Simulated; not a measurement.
# SrZnCu in the AlB2 type: electron–phonon coupling and resistivity, part 3 of 4

Question: is the lattice of SrZnCu in the AlB2 type stable, and if so, what are its coupling constant and resistivity?

DFT PBE, scalar-relativistic, plane waves, PAW; PAW set soft_1.

So far. Step 4 (Relaxing tightly for phonons): The largest force is now zero by symmetry and the largest stress component 0.0078 GPa, small enough for phonons. Step 5 (Phonons by linear response: q 2×2×2, k 4×4×4): Among the solved wavevectors the lowest mode, translations apart, is 19.3 cm⁻¹, so these are real on this k mesh. The relaxed cell has a = 4.430, c = 4.250 Å (conventional setting).

The structure was built from a prototype and need not be the compound's stable phase.

**6. Resistivity: q 2×2×2, k 4×4×4, scattering 8×8×8**

A first run on coarse meshes.

The input, input.yaml:

```yaml
crystal:
  lattice:
    - [4.430422063, 2.8397e-06, 0.0]
    - [-2.2152134908, 3.8368566362, 0.0]
    - [0.0, 0.0, 4.2496442673]
  atoms:
    - { symbol: Sr, position: [0.0, 0.0, 0.0] }
    - { symbol: Zn, position: [0.3333333333, 0.6666666667, 0.5] }
    - { symbol: Cu, position: [0.6666666667, 0.3333333333, 0.5] }
kpoints:
  mp_grid: { grid: [4, 4, 4] }
hamiltonian:
  xc: pbe
  pseudopotentials: { kind: paw, paw: { folder: soft_1 } }
scf:
  occupations: { method: methfessel_paxton, width: 0.2 }
output:
  eigenvalues: true
phonons:
  method: dfpt
  qmesh: [2, 2, 2]
  temperatures: { t_max: 1000, t_step: 50 }
  qpath:
    path:
      - [[0.0, 0.0, 0.0], [0.5, 0.0, 0.0], [0.33333333, 0.33333333, 0.0], [0.0, 0.0, 0.0], [0.0, 0.0, 0.5], [0.5, 0.0, 0.5], [0.33333333, 0.33333333, 0.5], [0.0, 0.0, 0.5]]
      - [[0.5, 0.0, 0.5], [0.5, 0.0, 0.0]]
      - [[0.33333333, 0.33333333, 0.5], [0.33333333, 0.33333333, 0.0]]
    npoints: 10
  electrical_resistivity:
    mesh: [8, 8, 8]
    temperatures: [20.0, 50.0, 77.0, 100.0, 150.0, 200.0, 300.0, 400.0, 600.0, 800.0]
  superconductivity: { mesh: [8, 8, 8], eliashberg_equations: false }
  electron_occupations: "off"
```

The run is started by

```console
$ dft run input.yaml --threads 4 --pin off --max-ram 12288MiB --backend cpu --events-out ev --progress --plain --runs-dir out
```

Numbers of over 12 decimals in the logs are rounded to 6 here.

Log:

```text
[...]
Crystal: 3 atoms, lattice volume = 72.239 Å³
Basis set: ecut = 420 eV, 1425 PW (Γ), exchange–correlation on 60×60×60 points (8 copies of the dense FFT grid, shifted against one another)
Bands: 25, of which v1, the nominal top of the filled ones, is band 21 counted from 1 (20 counted from 0)
Symmetry: 12 space group operations
k-points: 12 of 64 (time reversal used)
[...]
SCF iter   1: F=—  HF=-13499.817178 eV  |F-HF|=—  |Δ(HF+E_count)|=         —  Δρ=6.40e-1  dr2=2.50e2  ethr=3.10e-3  ⟨swp⟩=7.8  Hψ=1622  notcnv=0
[...]
SCF iter  17: F=-13488.969915 eV  HF=-13488.969915 eV  |F-HF|=1.82e-12  |Δ(HF+E_count)|=    0.00e0  S|Δr|=    0.00e0  Δρ=3.60e-8  dr2=7.99e-13  ethr=1.00e-12  ⟨swp⟩=6.0  Hψ=1343  notcnv=0
SCF 1 converged in 17 iterations: F = -13488.969915 eV  dr2 = 7.99e-13
[...]
SCF iter   1: F=—  HF=-13499.817178 eV  |F-HF|=—  |Δ(HF+E_count)|=         —  Δρ=6.40e-1  dr2=2.50e2  ethr=3.10e-3  ⟨swp⟩=7.8  Hψ=1622  notcnv=0
[...]
SCF iter  17: F=-13488.969915 eV  HF=-13488.969915 eV  |F-HF|=0.00e0  |Δ(HF+E_count)|=  1.82e-12  S|Δr|=    0.00e0  Δρ=3.59e-8  dr2=7.99e-13  ethr=1.00e-12  ⟨swp⟩=2.2  Hψ=596  notcnv=0
SCF 2 converged in 17 iterations: F = -13488.969915 eV  dr2 = 7.99e-13
[...]
SCF converged after 17 iterations
[...]
Free energy (F): -13488.969915 eV
[...]
Internal energy: -13488.960803 eV  (E = F + TS)
E sigma→0 (E₀):  -13488.967637 eV
Entropy (-TS):   -0.009112 eV (-3.037 meV/atom)
Fermi energy:    8.534553 eV
[...]
--- Band table (eV; the first three rows and the last of 12) ---
  k-point 0: bands = [... 17 lower, 6.0091, 6.0091, 9.9232, 9.9232, 10.2010, 10.6734, 12.3212, 13.5560]
  k-point 1: bands = [... 17 lower, 5.9847, 5.9847, 7.8523, 10.4875, 10.4875, 12.2133, 12.2168, 12.2168]
  k-point 2: bands = [... 17 lower, 5.9514, 5.9514, 6.2079, 11.6287, 11.6287, 11.9611, 11.9611, 12.1518]
  k-point 11: bands = [... 17 lower, 6.0358, 6.2138, 6.8005, 8.3009, 8.6965, 9.3507, 13.5683, 13.8282]
[...]
ASR residual: 2.813e-5 → 0.000e0 eV/Å²; symmetrization residual: 3.031e-7 eV/Å²
  ASR residual per site (eV/Å²): 2.81e-5 1.44e-6 2.57e-5
  Γ frequencies (cm⁻¹): 0.00 0.00 0.00 103.94 111.70 111.70 123.93 151.84 151.84
--- Phonons (arbitrary-q DFPT): 4 irreducible q on the 2×2×2 mesh ---
[...]
interpolated dispersion: 93 rows × 9 modes
[...]
--- Electrical resistivity: potentials and phonons of a 2×2×2 supercell ---
  scattering by harmonic phonons alone, with no dipole-dipole term; scattering by other electrons, impurities, surfaces and spin disorder is left out, and so is spin–orbit coupling
  the resistivity is that of a variational response, whose dependence on the energy is improved iteratively
  at the Fermi level of each mesh (of a tensor a third of its trace):
           mesh   spin    states/(eV spin)  plasma energy (eV)         λ      λ_tr    ħω_log (meV)
          8×8×8                     0.7706              5.5273    0.3480    0.3539           9.502
          4×4×4                    25.0125              4.7637    5.3073   11.0609          14.073
  resistivity on the deck's mesh, µΩ·cm:
     T (K)       trace/3  mesh converged            xx            yy            zz    lowest order   relaxation time
     20.00     1.5225e-1              no     7.7781e-2     7.7781e-2     3.0120e-1       2.2991e-1         1.5511e-1
     50.00      1.5052e0              no     9.2129e-1     9.2129e-1      2.6730e0        1.7064e0          1.5073e0
     77.00      3.1428e0              no      2.0065e0      2.0065e0      5.4152e0        3.3632e0          3.1577e0
    100.00      4.5295e0              no      2.9358e0      2.9358e0      7.7170e0        4.7681e0          4.5567e0
    150.00      7.4375e0              no      4.8960e0      4.8960e0      1.2521e1        7.7596e0          7.4907e0
    200.00      1.0284e1              no      6.8361e0      6.8361e0      1.7178e1        1.0728e1          1.0364e1
    300.00      1.5949e1              no      1.0772e1      1.0772e1      2.6301e1        1.6701e1          1.6092e1
    400.00      2.1571e1              no      1.4751e1      1.4751e1      3.5211e1        2.2704e1          2.1793e1
    600.00      3.2668e1              no      2.2777e1      2.2777e1      5.2452e1        3.4687e1          3.3096e1
    800.00      4.3558e1              no      3.0826e1      3.0826e1      6.9023e1        4.6612e1          4.4257e1
  mean free path at 20 K (of a tensor a third of its trace): 1566 nm by what each carries, 1178 by the Fermi surface alone
  Hall coefficient in a weak field at 20 K (a third of the trace): 2.563e-10 m³/C (how far it moves between the two finest meshes is not known); by each state's relaxation time: 2.998e-10 m³/C; by a constant relaxation time: 8.190e-11 m³/C
[...]
the resistivity times a path that all electrons share, by the Fermi surface of the deck's mesh alone (a third of the trace): 1.367e-15 Ω·m²
  not converged in the mesh (λ; λ_tr; the resistivity at 20 K by 55.51 %; the resistivity at 50 K by 75.67 %; the resistivity at 77 K by 88.11 %; the resistivity at 100 K by 79.68 %; the resistivity at 150 K by 69.96 %; the resistivity at 200 K by 62.81 %; the resistivity at 300 K by 51.67 %; the resistivity at 400 K by 43.11 %; the resistivity at 600 K by 39.41 %; the resistivity at 800 K by 39.74 %): between neighb [...]
  vibrations of 8 cells: unjudged by the run; compare a larger repeat
  the changes of the potential over all sites missed a rigid shift's by 0.00 % (the site terms' by 0.00 %)
  between the force constants' wavevectors the phonons are obtained by Fourier interpolation alone: phonons.electron_occupations is off
--- Superconductivity: potentials and phonons of a 2×2×2 supercell ---
  pairing by harmonic phonons, in the closed forms alone; spin fluctuations are left out, and so is spin–orbit coupling
           mesh         λ    ħω_log (meV)  μ* declared at (meV)
          8×8×8    0.3480           9.502               11.656
          4×4×4    5.3073          14.073               14.816
  λ by the species' shares of the modes' patterns: Sr 0.1114, Zn 0.1161, Cu 0.1205
  transition temperature on the deck's mesh (K), isotropic and anisotropic, restricted to the Fermi surface (FSR) and over the full bandwidth (FBW), and the last with the density of states resolved in a narrower window:
        μ*   McMillan   Allen–Dynes      iso. FSR      iso. FBW    aniso. FSR    aniso. FBW  narrow window
      0.08      0.343         0.348             -             -             -             -              -
      0.10      0.188         0.191             -             -             -             -              -
      0.12      0.089         0.090             -             -             -             -              -
      0.13      0.057         0.058             -             -             -             -              -
      0.14      0.035         0.035             -             -             -             -              -
      0.16      0.010         0.010             -             -             -             -              -
      0.20      0.000         0.000             -             -             -             -              -
  not judged without the Eliashberg equations: between neighbouring meshes, the two finest first, λ moves by 1424.91 %
  vibrations of 8 cells: unjudged by the run; compare a larger repeat
[...]
```

Run time: 62 s. Hardware: 4 threads of Intel Xeon at 2.60GHz (Ice Lake), shared host; peak memory 0.92 GiB.

This step gave:

```yaml
resistivity_at_300_k: 15.95 μΩ cm, mean of the axes
coupling_constant_lambda: 0.348
density_of_states_at_the_fermi_level: 0.7706 states/eV a spin and cell
log_mean_phonon_energy_omega_log: 9.502 meV
transport_coupling_constant_lambda_tr: 0.334, 0.334, 0.3936 (xx, yy, zz)
drude_plasma_energy: 6.1, 6.1, 4.152 eV (xx, yy, zz)
resistivity_times_mean_free_path: 11.39, 11.39, 18.22 × 10⁻¹⁶ Ω m² (xx, yy, zz)
second_moment_phonon_energy_omega: 11.66 meV
```

The Eliashberg function α²F has structure finer than the step of the table below, so its rows give means over 0.5 meV, whole bins alone (the curve runs from 0.08 to 20.5 meV). Peaks (meV: height): α²F 10.38: 0.245, 11.50: 0.225, 12.15: 0.220, 12.79: 0.275, 14.88: 0.371, 18.10: 0.223, 19.87: 0.306; α²F tr 9.25: 0.157, 10.38: 0.233, 12.15: 0.251, 12.79: 0.301, 14.88: 0.366, 18.10: 0.251, 19.71: 0.339.

The Eliashberg function α²F by phonon energy; means over each step:

| phonon energy (meV) | α²F | α²F tr |
| --- | --- | --- |
| 1.0 | 4.3e-6 | 0 |
| 1.5 | 1.2e-4 | 2.8e-5 |
| 2.0 | 3.0e-4 | 1.3e-4 |
| 2.5 | 0.00157 | 0.00131 |
| 3.0 | 0.0101 | 0.0104 |
| 3.5 | 0.0239 | 0.0259 |
| 4.0 | 0.0420 | 0.0455 |
| 4.5 | 0.0598 | 0.0636 |
| 5.0 | 0.0820 | 0.0861 |
| 5.5 | 0.0851 | 0.0857 |
| 6.0 | 0.0701 | 0.0632 |
| 6.5 | 0.0608 | 0.0492 |
| 7.0 | 0.0614 | 0.0476 |
| 7.5 | 0.0637 | 0.0486 |
| 8.0 | 0.0687 | 0.0527 |
| 8.5 | 0.0870 | 0.0732 |
| 9.0 | 0.128 | 0.120 |
| 9.5 | 0.129 | 0.131 |
| 10.0 | 0.130 | 0.133 |
| 10.5 | 0.200 | 0.191 |
| 11.0 | 0.0694 | 0.0749 |
| 11.5 | 0.184 | 0.196 |
| 12.0 | 0.196 | 0.223 |
| 12.5 | 0.197 | 0.223 |
| 13.0 | 0.191 | 0.214 |
| 13.5 | 0.0889 | 0.0947 |
| 14.0 | 0.135 | 0.140 |
| 14.5 | 0.210 | 0.224 |
| 15.0 | 0.208 | 0.211 |
| 15.5 | 0.00940 | 0.0104 |
| 16.0 | 6.5e-5 | 6.5e-5 |
| 16.5 | 0.00956 | 0.0116 |
| 17.0 | 0.0704 | 0.0770 |
| 17.5 | 0.0918 | 0.104 |
| 18.0 | 0.183 | 0.206 |
| 18.5 | 0.102 | 0.0956 |
| 19.0 | 0.0738 | 0.0771 |
| 19.5 | 0.212 | 0.243 |
| 20.0 | 0.174 | 0.189 |

By its own test the run is not converged in the mesh. λ = 0.348 and 15.9 μΩ cm at 300 K. The run's own test puts 52 % between its two finest meshes on the component of the resistivity at 300 K that moves most, so it is not converged. By the run's own test λ moves by 1425 % between its two finest scattering meshes.

**7. Electron–phonon run: q 3×3×2, k 6×6×6, scattering 8×8×8**

The next rung changes the q mesh, which sets the reach of the force constants and couplings; the k mesh of the density and its response; the phonon self-energy between the q points, now taken in.

Edit input.yaml of step 6 so:

```diff
@@ -10,3 +10,3 @@
 kpoints:
-  mp_grid: { grid: [4, 4, 4] }
+  mp_grid: { grid: [6, 6, 6] }
 hamiltonian:
@@ -20,3 +20,3 @@
   method: dfpt
-  qmesh: [2, 2, 2]
+  qmesh: [3, 3, 2]
   temperatures: { t_max: 1000, t_step: 50 }
@@ -31,3 +31,2 @@
     temperatures: [20.0, 50.0, 77.0, 100.0, 150.0, 200.0, 300.0, 400.0, 600.0, 800.0]
-  superconductivity: { mesh: [8, 8, 8], eliashberg_equations: false }
-  electron_occupations: "off"
+  superconductivity: { mesh: [8, 8, 8] }
```

Log:

```text
[...]
Crystal: 3 atoms, lattice volume = 72.239 Å³
Basis set: ecut = 420 eV, 1425 PW (Γ), exchange–correlation on 60×60×60 points (8 copies of the dense FFT grid, shifted against one another)
Bands: 25, of which v1, the nominal top of the filled ones, is band 21 counted from 1 (20 counted from 0)
Symmetry: 12 space group operations
k-points: 28 of 216 (time reversal used)
[...]
gaps at the Fermi level over the full bandwidth under μ* = 0.1, 0.030 K: 0.010 to 0.031 meV
  not converged in the mesh (λ): between neighbouring meshes, the two finest first, λ moves by 4.56 % and the anisotropic transition temperature over the full bandwidth at μ* = 0.13 by nothing (neither mesh has one); converged means that the two finest part by at most 2.00 % and 5.00 %
  vibrations of 18 cells: unjudged by the run; compare a larger repeat
[...]
[key lines of the parts left out:]
SCF converged after 17 iterations
Free energy (F): -13488.970100 eV
Fermi energy:    8.674058 eV
```

It took 10 min on 4 threads; peak memory 6.9 GiB.

Numbers from this step:

- zero point energy: 0.05873 eV/cell
- highest frequency, solved or plainly interpolated: 165.3 cm⁻¹
- Debye temperature (second moment): 205 K
- resistivity at 300 K: 13.95 μΩ cm, mean of the axes
- coupling constant λ: 0.32
- density of states at the Fermi level: 0.7693 states/eV a spin and cell
- log mean phonon energy ħω_log: 10.55 meV
- transport coupling constant λ_tr: 0.3166, 0.3166, 0.3171 (xx, yy, zz)
- Drude plasma energy: 6.061, 6.061, 4.156 eV (xx, yy, zz)
- resistivity times mean free path: 11.58, 11.58, 18.08 × 10⁻¹⁶ Ω m² (xx, yy, zz)
- second-moment phonon energy ħω₂: 12.32 meV

The run reports squared frequencies that differ by up to 26 % between the solve mesh and the fine mesh. Some states were left unconverged by the eigensolver. By its own test the run is not converged in the mesh. λ = 0.32 and 13.9 μΩ cm at 300 K, against 0.348 and 15.9 in the run with q 2×2×2, k 4×4×4, scattering 8×8×8 (-8.0 % and -12.5 %). The run's own test puts 40 % between its two finest meshes on the component of the resistivity at 300 K that moves most, more than that change; on the next coarser mesh the mean ρ changes by -22.7 % between the two runs, against -12.5 % on the finest.

**8. Coupling and resistivity: scattering mesh 12×12×12**

The next rung changes the scattering mesh, which samples the Fermi surface.

Edit input.yaml of step 7 so:

```diff
@@ -29,4 +29,4 @@
   electrical_resistivity:
-    mesh: [8, 8, 8]
+    mesh: [12, 12, 12]
     temperatures: [20.0, 50.0, 77.0, 100.0, 150.0, 200.0, 300.0, 400.0, 600.0, 800.0]
-  superconductivity: { mesh: [8, 8, 8] }
+  superconductivity: { mesh: [12, 12, 12] }
```

Log:

```text
[...]
Crystal: 3 atoms, lattice volume = 72.239 Å³
Basis set: ecut = 420 eV, 1425 PW (Γ), exchange–correlation on 60×60×60 points (8 copies of the dense FFT grid, shifted against one another)
Bands: 25, of which v1, the nominal top of the filled ones, is band 21 counted from 1 (20 counted from 0)
Symmetry: 12 space group operations
k-points: 28 of 216 (time reversal used)
[...]
0.14      0.006         0.006    none_found    none_found    none_found    none_found     none_found
      0.16      0.001         0.001    none_found    none_found    none_found    none_found     none_found
      0.20      0.000         0.000    none_found    none_found    none_found    none_found     none_found
  none_found: no transition down to 0.1 K
[...]
vibrations of 18 cells: unjudged by the run; compare a larger repeat
[...]
[key lines of the parts left out:]
SCF converged after 17 iterations
Free energy (F): -13488.970100 eV
Fermi energy:    8.674058 eV
```

It took 11 min on 4 threads; peak memory 7 GiB; 42 min of CPU time.

Numbers from this step:

```
resistivity at 300 K                 : 13.23 μΩ cm, mean of the axes
coupling constant λ                  : 0.3052
density of states at the Fermi level : 0.7574 states/eV a spin and cell
log mean phonon energy ħω_log        : 10.5 meV
transport coupling constant λ_tr     : 0.3085, 0.3085, 0.307 (xx, yy, zz)
Drude plasma energy                  : 5.799, 5.799, 4.422 eV (xx, yy, zz)
resistivity times mean free path     : 11.9, 11.9, 19.28 × 10⁻¹⁶ Ω m² (xx, yy, zz)
second-moment phonon energy ħω₂      : 12.29 meV
```

(Part 3 of 4 ends here.)

[Logs are printed without paths, hosts, clocks, repeated set-up lines and the standing remarks that a program may print on its own settings, such as how far it seeks lower states.]

[Hosts, paths, dates, database ids (printed as entryN), source tags and the programs' standing remarks are cut or masked in the printed files.]
